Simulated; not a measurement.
Entries from a set of simulations; values are calculated unless marked as measured.

## Molecular dynamics of random rutile alloy of IrO2 and SiO2 (96 atoms)

The cell holds 96 atoms: 24 Si, 64 O and 8 Ir. Its edges and angles: a = 8.518 Å, b = 8.518 Å, c = 11.149 Å, α = 90.0°, β = 90.0°, γ = 90.0°. It derives from IrO2 (rutile) and SiO2, repeated 2×2×4. rutile IrO2, 2 x 2 x 4 conventional cells, 24 of 32 Ir sites given to Si at random (x = 0.750), lattice by Vegard's rule (cell 4.259, 4.259, 2.787, 90, 90, 90); every coordinate displaced by a Gaussian of 0.07 A.

| Property | Result |
| --- | --- |
| method | Kohn-Sham DFT, PBE, PAW (set soft_2), plane waves |
| program | unnamed code |
| settings of one run | cutoff 420 eV, 2×2×1 k-mesh, Gaussian occupations, smearing width 0.025 eV |
| cost | 2 runs, 6.1 min in all on 8 threads of Intel Xeon Platinum 8259CL at 2.50GHz (Skylake/Cascade Lake), shared host (the runs of this entry) |
| notes | This run has no spin polarisation, although Ir can carry a moment. The run spans 0.08 ps, too short for its means to be equilibrium values. The pressure of 18 GPa is that of one thermal frame at a volume set beforehand, without the kinetic term. The host structure and its lattice constant were typed by rule, without a check against the phase diagram. The main run has no spin polarisation, so moments on Ir can’t form in it, and no Hubbard term. The levels lack spin–orbit coupling, which is large for the heavy elements here. |
| mean temperature, second half | 1529 K |
| temperature swing, second half | 163.8 K |
| slope of the conserved energy against time, by least squares | -1.867 meV/atom/ps |
| free energy per atom | -1532.0437 eV/atom |
| density | 6.643 g/cm³ |
| pressure | 17.78 GPa |
| r.m.s. force component | 2.014 eV/Å |
| wall time of the 2 DFT runs | 6.1 min |

Over the second half of 76 fs the temperature averages 1529 K, falling from about 1673 to 1301 K (means over the first and last quarter of that half). The conserved energy stays within 1.8 meV/atom, peak to peak. The mean temperature of 1529 K lies well off the 600 K of the input, so the thermostat hasn't yet brought the run to equilibrium.

[Hosts, paths, dates, database ids (printed as entryN), source tags and the programs' standing remarks are cut or masked in the printed files.]
